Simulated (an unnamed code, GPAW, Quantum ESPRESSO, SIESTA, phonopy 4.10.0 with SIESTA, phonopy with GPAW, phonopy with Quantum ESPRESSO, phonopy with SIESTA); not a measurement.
# KHf3 (Fm-3m): frozen phonons in the unit cell, part 2 of 2

Aim: the zone-centre modes of KHf3 (Fm-3m) from the forces on displaced atoms, in more than one program.

Quantum ESPRESSO 7.5; DFT LDA, scalar-relativistic, plane waves, JTH PAW pseudopotentials (first level; the others are named where they enter).

So far, highest optical zone-centre mode (no LO-TO term) (cm⁻¹): step 5 (force constants by phonopy, Quantum ESPRESSO LDA (own cell)) 177; step 8 (force constants by phonopy, GPAW LDA (own cell)) 176.

The structure was built from a prototype and need not be the compound's stable phase.

## 12. From forces to phonons, SIESTA LDA SZP (own cell)

phonons.py reads:

```python
import numpy as np
import phonopy

ph = phonopy.load('phonopy_disp.yaml', produce_fc=False, is_nac=False)
f = np.load('forces.npy')
ph.forces = f - f.mean(axis=1, keepdims=True)
ph.produce_force_constants()
ph.symmetrize_force_constants()
ph.run_qpoints([[0, 0, 0]])
print('THz', np.round(ph.qpoints.frequencies[0], 3))
ph.set_irreps([0, 0, 0], degeneracy_tolerance=0.05)
ph.show_irreps()
```

On the command line:

```console
python phonons.py
```

Numbers from this step:

```yaml
highest_optical_zone_centre_mode_no_lo_to_term: 218.4 cm⁻¹
lowest_optical_zone_centre_mode: 49.49 cm⁻¹
```

No LO-TO term; unit eigenvectors of the mass-weighted matrix. The modes at Γ (shares of kinetic energy by element, %):

| mode | frequency (cm⁻¹) | symmetry | K % | Hf % |
| --- | --- | --- | --- | --- |
| 1 | 0.0 | T1u | 7 | 93 |
| 2 | 0.0 | T1u | 7 | 93 |
| 3 | 0.0 | T1u | 7 | 93 |
| 4 | 49.5 | T2g | 0 | 100 |
| 5 | 49.5 | T2g | 0 | 100 |
| 6 | 49.5 | T2g | 0 | 100 |
| 7 | 104.5 | T1u | 3 | 97 |
| 8 | 104.5 | T1u | 3 | 97 |
| 9 | 104.5 | T1u | 3 | 97 |
| 10 | 218.4 | T1u | 90 | 10 |
| 11 | 218.4 | T1u | 90 | 10 |
| 12 | 218.4 | T1u | 90 | 10 |

The highest optical mode goes from 177 cm⁻¹ in the first level to 218 cm⁻¹, in a cell 1.8 % larger, far more than the cell should explain.

## 13. The two compared: Quantum ESPRESSO LDA JTH PAW 40 (own cell) and SIESTA LDA SZP (own cell)

Worked out from the results:

```
root-mean-square difference : 25.39 cm⁻¹
largest difference          : 41.85 cm⁻¹
```

Optical modes, paired by symmetry label. Frequencies side by side, by row:

| q (reciprocal lattice) | mode | Quantum ESPRESSO LDA JTH PAW 40 (own cell) (cm⁻¹) | SIESTA LDA SZP (own cell) (cm⁻¹) |
| --- | --- | --- | --- |
| 0 0 0 | 4 | 35.96 | 49.49 |
| 0 0 0 | 5 | 35.96 | 49.49 |
| 0 0 0 | 6 | 35.96 | 49.49 |
| 0 0 0 | 7 | 104.6 | 104.5 |
| 0 0 0 | 8 | 104.6 | 104.5 |
| 0 0 0 | 9 | 104.6 | 104.5 |
| 0 0 0 | 10 | 176.5 | 218.4 |
| 0 0 0 | 11 | 176.5 | 218.4 |
| 0 0 0 | 12 | 176.5 | 218.4 |

The largest difference on the solved modes is 41.9 cm⁻¹, 24 % of the first level's highest frequency, on a mode that goes from 177 to 218 cm⁻¹. With one functional a miss of this size is no scatter between programs: it points to the atomic-orbital basis or the pseudopotentials of the second run.

## 14. Displaced cells, GPAW LDA dzp

Atomic orbitals (dzp) on a grid make a smaller and less complete basis than plane waves.

This step: DFT LDA, scalar-relativistic, numerical atomic orbitals (dzp), GPAW PAW setups (GPAW 26.7.0).

forces.py reads:

```python
import os
import numpy as np
from ase.io import read, write
from gpaw import GPAW, FermiDirac
from glob import glob
from ase.parallel import parprint, world

def calculator(label):
    return GPAW(mode='lcao', basis='dzp', h=0.14, xc='LDA', kpts={'size': (10, 10, 10), 'gamma': True},
                occupations=FermiDirac(0.1), convergence={'density': 1e-7}, maxiter=200, txt=label + '.txt')

forces = []
for name in sorted(glob('POSCAR-*')):
    atoms = read(name, format='vasp')
    atoms.calc = calculator(name.replace('POSCAR', 'disp'))
    forces.append(atoms.get_forces())
    parprint(name, 'energy', round(atoms.get_potential_energy(), 6), 'eV  largest force', round(float(abs(forces[-1]).max()), 5), 'eV/A', flush=True)
if world.rank == 0:
    np.save('forces.npy', np.array(forces))
```

POSCAR reads:

```
K  Hf
 1.0000000000000000
    -3.5749844999999985    0.0000000000000000    3.5749844999999989
     0.0000000000000000    3.5749844999999985    3.5749844999999985
    -3.5749844999999985    3.5749844999999985    0.0000000000000000
 K   Hf 
   1   3
Direct
  0.0000000000000000  0.0000000000000000 -0.0000000000000000
  0.5000000000000000  0.4999999999999999  0.5000000000000001
  0.7500000000000001  0.7500000000000000  0.7500000000000000
  0.2500000000000000  0.2500000000000000  0.2500000000000001
```

displace.py reads:

```python
import phonopy
from phonopy.interface.calculator import read_crystal_structure, write_supercells_with_displacements

cell, info = read_crystal_structure('POSCAR', interface_mode='vasp')
ph = phonopy.Phonopy(cell, supercell_matrix=[1, 1, 1], primitive_matrix='P')
ph.generate_displacements(distance=0.01)
write_supercells_with_displacements('vasp', ph.supercell, ph.supercells_with_displacements)
ph.save('phonopy_disp.yaml')
print(len(ph.supercells_with_displacements), 'displaced supercells of', len(ph.supercell), 'atoms')
```

On the command line:

```console
python displace.py
mpirun -n 4 gpaw python forces.py
```

The run was cut off at its time limit.

The time allotted to this level ran out, so this level gives no phonons.

## 15. The ladder

Results are set side by side.

Optical modes at the zone centre, no LO-TO term. Levels:

| level | volume (Å³/atom) | highest (cm⁻¹) | median (cm⁻¹) | lowest optical (cm⁻¹) | imaginary modes |
| --- | --- | --- | --- | --- | --- |
| Quantum ESPRESSO LDA JTH PAW 40 (own cell) | 22.84 | 176.5 | 104.6 | 36 | 0 |
| GPAW LDA 500 (own cell) | 22.86 | 176.4 | 104.7 | 37.2 | 0 |
| SIESTA LDA SZP (own cell) | 23.26 | 218.4 | 104.5 | 49.5 | 0 |

The highest mode spans 176.4 to 218.4 cm⁻¹ over the rows.

## 16. Outcome

| Item | Value |
| --- | --- |
| space group after relaxation | Fm-3m |
| highest and lowest optical mode, Quantum ESPRESSO LDA JTH PAW 40 (own cell) | 176 and 36 cm⁻¹ |
| highest and lowest optical mode, GPAW LDA 500 (own cell) | 176 and 37 cm⁻¹ |
| highest and lowest optical mode, SIESTA LDA SZP (own cell) | 218 and 50 cm⁻¹ |
| highest optical zone-centre mode (no LO-TO term) (first level) | 176.5 cm⁻¹ |

What this shows: With Quantum ESPRESSO LDA the optical modes of KHf3 at the zone centre run from 36 to 177 cm⁻¹, so it is stable at Γ. Each in its own relaxed cell, GPAW LDA 500 misses Quantum ESPRESSO LDA JTH PAW 40 by 0.42 %, and SIESTA LDA SZP, the farthest, misses it by 14 % of its highest frequency (root mean square). GPAW LDA 500 (own cell) and SIESTA LDA SZP (own cell) stand 14 % apart by the same measure. Where modes are paired by rank, a crossing of modes can hide larger changes than these shares show. No phonons were obtained from GPAW LDA dzp. No row of the table has an imaginary mode at the zone centre; other wavevectors were not solved. These are harmonic frequencies at zero temperature: anharmonic shifts and linewidths and thermal expansion are left out. Spin-orbit coupling is left out, which can matter for the heavy elements here. In a metal the frequencies hang on the k mesh and the smearing, most of all near Kohn anomalies. The runs are without spin polarisation, although the cell has an odd electron count or an open d or f shell, so a magnetic state was not tested. The unnamed code's run uses PAW files made for PBE under another functional. The structure is a hypothetical one, built on a prototype. The electrons are smeared by 0.1 eV in the forces, which acts like an electron temperature; in a metal or semimetal, modes can move by several per cent with it and with the k mesh.

[Host names and launcher messages were left out of these logs when they were recorded.]

[Logs are printed without paths, hosts, clocks, repeated set-up lines and the standing remarks that a program may print on its own settings, such as how far it seeks lower states.]

[Hosts, paths, dates, database ids (printed as entryN), source tags and the programs' standing remarks are cut or masked in the printed files.]
